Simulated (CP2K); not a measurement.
# Near-edge X-ray absorption of hydroxide trihydrate by TDDFT, part 2 of 2

Aim: the absorption lines of gas-phase hydroxide trihydrate (O K edge), atom by atom, and how they depend on functional, basis and the core-level correction.

CP2K 2026.2; core excitations of hydroxide trihydrate by linear-response TDDFT with core-valence separation.

So far. Step 2 (Geometry): The optimisation converged. Bond lengths (Å): O–H 0.968 to 1.018.

### Step 4. GW2X correction, O K edge

Level of this step: core excitations by linear-response TDDFT with core-valence separation, all-electron GAPW, PBEh(45%), GW2X correction of the core level (CP2K).

Changed: GW2X switched on. The orbitals of the earlier run with this functional and basis are copied in, so most of the SCF is skipped.

Contents of run.inp:

```
&GLOBAL
  PROJECT mol
  RUN_TYPE ENERGY
  PRINT_LEVEL LOW
  PREFERRED_DIAG_LIBRARY SCALAPACK
&END GLOBAL
&FORCE_EVAL
  &DFT
    BASIS_SET_FILE_NAME EMSL_BASIS_SETS
    POTENTIAL_FILE_NAME POTENTIAL
    AUTO_BASIS RI_XAS MEDIUM
    CHARGE -1
    &MGRID
      CUTOFF 300
      REL_CUTOFF 50
      NGRIDS 5
    &END MGRID
    &QS
      METHOD GAPW
    &END QS
    &POISSON
      PERIODIC NONE
      PSOLVER WAVELET
    &END POISSON
    &SCF
      SCF_GUESS RESTART
      EPS_SCF 1.0E-07
      MAX_SCF 60
    &END SCF
    &XC
      &XC_FUNCTIONAL
        &HYB_GGA_XC_PBEH
          _BETA 0.45
        &END HYB_GGA_XC_PBEH
      &END XC_FUNCTIONAL
      &HF
        FRACTION 0.45
        &MEMORY
          MAX_MEMORY 4800
        &END MEMORY
      &END HF
    &END XC
    &XAS_TDP
      &DONOR_STATES
        DEFINE_EXCITED BY_INDEX
        ATOM_LIST 1 2 3 4
        STATE_TYPES 1s 1s 1s 1s
        N_SEARCH 4
        LOCALIZE
      &END DONOR_STATES
      TAMM_DANCOFF T
      N_EXCITED 24
      GRID O 150 200
      &KERNEL
        RI_REGION 3
        &XC_FUNCTIONAL
          &HYB_GGA_XC_PBEH
            _BETA 0.45
          &END HYB_GGA_XC_PBEH
        &END XC_FUNCTIONAL
        &EXACT_EXCHANGE
          FRACTION 0.45
        &END EXACT_EXCHANGE
      &END KERNEL
      &GW2X
      &END GW2X
    &END XAS_TDP
    &LOCALIZE
    &END LOCALIZE
  &END DFT
  &SUBSYS
    &CELL
      ABC 12 12 12
      PERIODIC NONE
    &END CELL
    &TOPOLOGY
      &CENTER_COORDINATES
      &END CENTER_COORDINATES
    &END TOPOLOGY
    &COORD
      O    -0.365130   -1.327942   -0.320876
      O    -1.007536    0.590681    1.421114
      O     1.754153    0.040085    0.417882
      O    -0.273481    1.054347   -1.431180
      H    -0.612225   -2.238757   -0.537926
      H    -0.990924   -0.246155    0.848192
      H    -0.041423    0.702716    1.531392
      H     1.084706   -0.693926    0.202813
      H     1.488896    0.679132   -0.274067
      H    -0.688700    1.383763   -0.609144
      H    -0.348335    0.056056   -1.248200
    &END COORD
    &KIND O
      BASIS_SET aug-cc-pVDZ
      POTENTIAL ALL
    &END KIND
    &KIND H
      BASIS_SET aug-cc-pVDZ
      POTENTIAL ALL
    &END KIND
  &END SUBSYS
&END FORCE_EVAL
```

Run with:

```bash
OMP_NUM_THREADS=2 cp2k.psmp -i run.inp -o run.out
```

Numbers of over 12 decimals in the logs are rounded to 6 here.

The program printed:

```text
 [... SCF ...]
 Total energy:                                              -304.915211
 [...]
  # Start of calculations for donor state of type 1s for atom   2 of kind O
    The following localized MO(s) have been associated with the donor state(s)
    based on the overlap with the components of a minimal STO basis:
                                             Spin   MO index     overlap(sum)
                                                1          1          0.99745
    The next best overlap for spin 1 is 0.00000 for MO with index    1
    Mulliken population analysis retricted to the associated MO(s) yields:
                                                  Spin  MO index     charge
                                                     1         1      0.998
    - GW2X correction for donor MO with spin  1 and MO index    1:
                             iteration                convergence (eV)
                                     1                       16.853468
                                     2                        4.012706
                                     3                        0.083889
                                     4                        0.000031
      Final GW2X shift for this donor MO (eV):   5.556370
    Calculations done:
    First singlet XAS excitation energy (eV):                534.863215
    Ionization potentials for XPS (GW2X):                    533.259714
  # Start of calculations for donor state of type 1s for atom   3 of kind O
    The following localized MO(s) have been associated with the donor state(s)
    based on the overlap with the components of a minimal STO basis:
                                             Spin   MO index     overlap(sum)
                                                1          3          0.99741
    The next best overlap for spin 1 is 0.00000 for MO with index    1
    Mulliken population analysis retricted to the associated MO(s) yields:
                                                  Spin  MO index     charge
                                                     1         3      0.998
    - GW2X correction for donor MO with spin  1 and MO index    3:
                             iteration                convergence (eV)
[...]
Final GW2X shift for this donor MO (eV):   5.515981
    Calculations done:
    First singlet XAS excitation energy (eV):                534.709139
    Ionization potentials for XPS (GW2X):                    533.049029
  # Computing the RI 3-center Exchange integrals for batch    2(/   2) of 2 atoms of kind: O
  # Start of calculations for donor state of type 1s for atom   1 of kind O
    The following localized MO(s) have been associated with the donor state(s)
    based on the overlap with the components of a minimal STO basis:
                                             Spin   MO index     overlap(sum)
                                                1          4          0.99742
    The next best overlap for spin 1 is 0.00000 for MO with index    1
    Mulliken population analysis retricted to the associated MO(s) yields:
                                                  Spin  MO index     charge
                                                     1         4      0.998
    - GW2X correction for donor MO with spin  1 and MO index    4:
                             iteration                convergence (eV)
[...]
Final GW2X shift for this donor MO (eV):   4.291146
    Calculations done:
    First singlet XAS excitation energy (eV):                531.584285
    Ionization potentials for XPS (GW2X):                    530.425962
  # Start of calculations for donor state of type 1s for atom   4 of kind O
    The following localized MO(s) have been associated with the donor state(s)
    based on the overlap with the components of a minimal STO basis:
                                             Spin   MO index     overlap(sum)
                                                1          2          0.99742
    The next best overlap for spin 1 is 0.00000 for MO with index    1
    Mulliken population analysis retricted to the associated MO(s) yields:
                                                  Spin  MO index     charge
                                                     1         2      0.998
    - GW2X correction for donor MO with spin  1 and MO index    2:
                             iteration                convergence (eV)
[...]
3                        0.084860
                                     4                        0.000032
      Final GW2X shift for this donor MO (eV):   5.524510
    Calculations done:
    First singlet XAS excitation energy (eV):                534.765175
    Ionization potentials for XPS (GW2X):                    533.145151
  !===========================================================================!
  !     End of TDDFPT driven X-rays absorption spectroscopy calculations      !
  !===========================================================================!
 ENERGY| Total FORCE_EVAL ( QS ) energy [hartree]           -303.592853
```

Elapsed: 25 s, on 2 threads of Arm Neoverse V2, shared host; peak memory 1.4 GiB; 40 s of CPU time.

The closing ENERGY line (-303.593 Ha) differs from the SCF total energy (-304.915 Ha); it is printed after the GW2X step and isn't used here.

Against PBEh(45%) in aug-cc-pVDZ, the leading lines move by +4.29 eV (O1, to 531.58), +5.55 eV (O2, to 534.86), +5.52 eV (O3, to 534.71) and +5.52 eV (O4, to 534.76).

| atom | GW2X shift (eV) | core ionisation energy (eV) | leading line (eV) | term value (eV) |
| --- | --- | --- | --- | --- |
| O1 | 4.29 | 530.43 | 531.58 | -1.15 |
| O2 | 5.56 | 533.26 | 534.86 | -1.60 |
| O3 | 5.52 | 533.05 | 534.71 | -1.66 |
| O4 | 5.52 | 533.15 | 534.76 | -1.61 |

### Step 5. Another functional, O K edge

Changed: functional from PBEh(45%) to PBE0.

Contents of run.inp:

```
&GLOBAL
  PROJECT mol
  RUN_TYPE ENERGY
  PRINT_LEVEL LOW
  PREFERRED_DIAG_LIBRARY SCALAPACK
&END GLOBAL
&FORCE_EVAL
  &DFT
    BASIS_SET_FILE_NAME EMSL_BASIS_SETS
    POTENTIAL_FILE_NAME POTENTIAL
    AUTO_BASIS RI_XAS MEDIUM
    CHARGE -1
    &MGRID
      CUTOFF 300
      REL_CUTOFF 50
      NGRIDS 5
    &END MGRID
    &QS
      METHOD GAPW
    &END QS
    &POISSON
      PERIODIC NONE
      PSOLVER WAVELET
    &END POISSON
    &SCF
      SCF_GUESS ATOMIC
      EPS_SCF 1.0E-07
      MAX_SCF 60
    &END SCF
    &XC
      &XC_FUNCTIONAL
        &HYB_GGA_XC_PBEH
        &END HYB_GGA_XC_PBEH
      &END XC_FUNCTIONAL
      &HF
        FRACTION 0.25
        &MEMORY
          MAX_MEMORY 4800
        &END MEMORY
      &END HF
    &END XC
    &XAS_TDP
      &DONOR_STATES
        DEFINE_EXCITED BY_INDEX
        ATOM_LIST 1 2 3 4
        STATE_TYPES 1s 1s 1s 1s
        N_SEARCH 4
        LOCALIZE
      &END DONOR_STATES
      TAMM_DANCOFF T
      N_EXCITED 24
      GRID O 150 200
      &KERNEL
        RI_REGION 3
        &XC_FUNCTIONAL
          &HYB_GGA_XC_PBEH
          &END HYB_GGA_XC_PBEH
        &END XC_FUNCTIONAL
        &EXACT_EXCHANGE
          FRACTION 0.25
        &END EXACT_EXCHANGE
      &END KERNEL
    &END XAS_TDP
    &LOCALIZE
    &END LOCALIZE
  &END DFT
  &SUBSYS
    &CELL
      ABC 12 12 12
      PERIODIC NONE
    &END CELL
    &TOPOLOGY
      &CENTER_COORDINATES
      &END CENTER_COORDINATES
    &END TOPOLOGY
    &COORD
      O    -0.365130   -1.327942   -0.320876
      O    -1.007536    0.590681    1.421114
      O     1.754153    0.040085    0.417882
      O    -0.273481    1.054347   -1.431180
      H    -0.612225   -2.238757   -0.537926
      H    -0.990924   -0.246155    0.848192
      H    -0.041423    0.702716    1.531392
      H     1.084706   -0.693926    0.202813
      H     1.488896    0.679132   -0.274067
      H    -0.688700    1.383763   -0.609144
      H    -0.348335    0.056056   -1.248200
    &END COORD
    &KIND O
      BASIS_SET aug-cc-pVDZ
      POTENTIAL ALL
    &END KIND
    &KIND H
      BASIS_SET aug-cc-pVDZ
      POTENTIAL ALL
    &END KIND
  &END SUBSYS
&END FORCE_EVAL
```

The program printed:

```text
 [... SCF ...]
 Total energy:                                              -304.915659
 [...]
  # Start of calculations for donor state of type 1s for atom   2 of kind O
    The following localized MO(s) have been associated with the donor state(s)
    based on the overlap with the components of a minimal STO basis:
                                             Spin   MO index     overlap(sum)
                                                1          1          0.99703
[...]
Mulliken population analysis retricted to the associated MO(s) yields:
                                                  Spin  MO index     charge
                                                     1         2      0.997
    Calculations done:
    First singlet XAS excitation energy (eV):                520.133885
  !===========================================================================!
  !     End of TDDFPT driven X-rays absorption spectroscopy calculations      !
  !===========================================================================!
 ENERGY| Total FORCE_EVAL ( QS ) energy [hartree]           -304.915659
```

Elapsed: 48 s, on 2 threads; peak memory 1.4 GiB.

Against PBEh(45%) in aug-cc-pVDZ, the leading line moves by -8.79 eV, to 518.50 eV; the strength of O1's goes from 0.0090 to 0.0036. For O2, O3 and O4 the rule picks another line of the list in the two runs, so no shift is given. The next line of O1 over the strength cut lies 0.84 eV higher, against 1.38.

### Step 6. Another basis, O K edge

Changed: basis from aug-cc-pVDZ to 6-311G**.

Contents of run.inp:

```
&GLOBAL
  PROJECT mol
  RUN_TYPE ENERGY
  PRINT_LEVEL LOW
  PREFERRED_DIAG_LIBRARY SCALAPACK
&END GLOBAL
&FORCE_EVAL
  &DFT
    BASIS_SET_FILE_NAME EMSL_BASIS_SETS
    POTENTIAL_FILE_NAME POTENTIAL
    AUTO_BASIS RI_XAS MEDIUM
    CHARGE -1
    &MGRID
      CUTOFF 300
      REL_CUTOFF 50
      NGRIDS 5
    &END MGRID
    &QS
      METHOD GAPW
    &END QS
    &POISSON
      PERIODIC NONE
      PSOLVER WAVELET
    &END POISSON
    &SCF
      SCF_GUESS ATOMIC
      EPS_SCF 1.0E-07
      MAX_SCF 60
    &END SCF
    &XC
      &XC_FUNCTIONAL
        &HYB_GGA_XC_PBEH
          _BETA 0.45
        &END HYB_GGA_XC_PBEH
      &END XC_FUNCTIONAL
      &HF
        FRACTION 0.45
        &MEMORY
          MAX_MEMORY 4800
        &END MEMORY
      &END HF
    &END XC
    &XAS_TDP
      &DONOR_STATES
        DEFINE_EXCITED BY_INDEX
        ATOM_LIST 1 2 3 4
        STATE_TYPES 1s 1s 1s 1s
        N_SEARCH 4
        LOCALIZE
      &END DONOR_STATES
      TAMM_DANCOFF T
      N_EXCITED 24
      GRID O 150 200
      &KERNEL
        RI_REGION 3
        &XC_FUNCTIONAL
          &HYB_GGA_XC_PBEH
            _BETA 0.45
          &END HYB_GGA_XC_PBEH
        &END XC_FUNCTIONAL
        &EXACT_EXCHANGE
          FRACTION 0.45
        &END EXACT_EXCHANGE
      &END KERNEL
    &END XAS_TDP
    &LOCALIZE
    &END LOCALIZE
  &END DFT
  &SUBSYS
    &CELL
      ABC 12 12 12
      PERIODIC NONE
    &END CELL
    &TOPOLOGY
      &CENTER_COORDINATES
      &END CENTER_COORDINATES
    &END TOPOLOGY
    &COORD
      O    -0.365130   -1.327942   -0.320876
      O    -1.007536    0.590681    1.421114
      O     1.754153    0.040085    0.417882
      O    -0.273481    1.054347   -1.431180
      H    -0.612225   -2.238757   -0.537926
      H    -0.990924   -0.246155    0.848192
      H    -0.041423    0.702716    1.531392
      H     1.084706   -0.693926    0.202813
      H     1.488896    0.679132   -0.274067
      H    -0.688700    1.383763   -0.609144
      H    -0.348335    0.056056   -1.248200
    &END COORD
    &KIND O
      BASIS_SET 6-311G**
      POTENTIAL ALL
    &END KIND
    &KIND H
      BASIS_SET 6-311G**
      POTENTIAL ALL
    &END KIND
  &END SUBSYS
&END FORCE_EVAL
```

The program printed:

```text
 [... SCF ...]
 Total energy:                                              -304.937006
 [...]
  # Start of calculations for donor state of type 1s for atom   2 of kind O
    The following localized MO(s) have been associated with the donor state(s)
    based on the overlap with the components of a minimal STO basis:
                                             Spin   MO index     overlap(sum)
                                                1          1          0.99951
[...]
Mulliken population analysis retricted to the associated MO(s) yields:
                                                  Spin  MO index     charge
                                                     1         2      1.000
    Calculations done:
    First singlet XAS excitation energy (eV):                529.717930
  !===========================================================================!
  !     End of TDDFPT driven X-rays absorption spectroscopy calculations      !
  !===========================================================================!
 ENERGY| Total FORCE_EVAL ( QS ) energy [hartree]           -304.937006
```

Elapsed: 32 s, on 2 threads; peak memory 1.1 GiB.

Against PBEh(45%) in aug-cc-pVDZ, the leading lines move by +0.08 eV (O1, to 527.37), +0.46 eV (O2, to 529.77), +0.56 eV (O3, to 529.75) and +0.48 eV (O4, to 529.72); the strength of O1's goes from 0.0090 to 0.0207. The next line of O1 over the strength cut lies 2.62 eV higher, against 1.38.

| atom | energy (eV) | states | strength, one atom |
| --- | --- | --- | --- |
| O1 (bonded to H, takes 3 H bonds) | 527.37 | 1 | 0.0207 |
|  | 529.99 | 1 | 0.0086 |
|  | 531.27 | 1 | 0.0143 |
|  | 531.32 | 1 | 0.0146 |
| O2 (bonded to 2 H, gives 2 H bonds, takes 1) | 529.77 | 1 | 0.0172 |
|  | 531.38 | 1 | 0.0220 |
|  | 532.16 | 1 | 0.0125 |
|  | 533.15 | 1 | 0.0079 |
| O3 (bonded to 2 H, gives 2 H bonds, takes 1) | 529.75 | 1 | 0.0157 |
|  | 531.28 | 1 | 0.0208 |
|  | 531.96 | 1 | 0.0122 |
|  | 533.01 | 1 | 0.0059 |
| O4 (bonded to 2 H, gives 2 H bonds, takes 1) | 529.72 | 1 | 0.0174 |
|  | 531.37 | 1 | 0.0200 |
|  | 532.13 | 1 | 0.0129 |
|  | 533.10 | 1 | 0.0057 |

### Step 7. The O K edge level by level

| level | exact exchange (%) | O1 (eV) | O2 (eV) | O3 (eV) | O4 (eV) |
| --- | --- | --- | --- | --- | --- |
| PBE0 | 25 | 518.50 | 523.41* | 523.31* | 523.35* |
| PBEh(45%) | 45 | 527.29 | 529.31 | 529.19 | 529.24 |
| PBEh(45%) + GW2X | 45 | 531.58 | 534.86 | 534.71 | 534.76 |

Leading lines; a star marks one with a weaker line over the strength cut below it.

### Step 8. Results

| Item | Value |
| --- | --- |
| O 1s ionisation energy, PBEh(45%) + GW2X | O1 530.43, O2 533.26, O3 533.05 and O4 533.15 eV |
| O K edge, leading lines, PBEh(45%) + GW2X | O1 531.58 eV, O2 534.86 eV, O3 534.71 eV and O4 534.76 eV |

In words: At the O K edge the leading line of O1 moves from 518.5 eV (PBE0) to 527.3 eV (PBEh(45%)); with GW2X it lies at 531.6 eV (PBEh(45%)). At PBEh(45%) + GW2X the leading lines run from O1 (bonded to H, takes 3 H bonds) to O2 (bonded to 2 H, gives 2 H bonds, takes 1) over 3.28 eV. Lines are vertical, at one geometry, with no vibrational structure. GW2X ionisation energies and lines can be off by 1 to 2 eV either way, and a good line position may hide errors that cancel. These values hold no scalar relativity, about 0.4 eV for O 1s. Rydberg lines, and the discretised continuum above threshold, depend on the basis and the box. This is one low-energy arrangement of the cluster, relaxed without a dispersion correction; others exist. The ion (charge -1) is isolated, with no counter-ion or solvent. In an isolated anion many lines lie above the ionisation threshold and are held only by the finite basis.

[Banner, clock and machine lines of the logs are left out without a mark of their own.]

[Logs are printed without paths, hosts, clocks, repeated set-up lines and the standing remarks that a program may print on its own settings, such as how far it seeks lower states.]

[Hosts, paths, dates, database ids (printed as entryN), source tags and the programs' standing remarks are cut or masked in the printed files.]
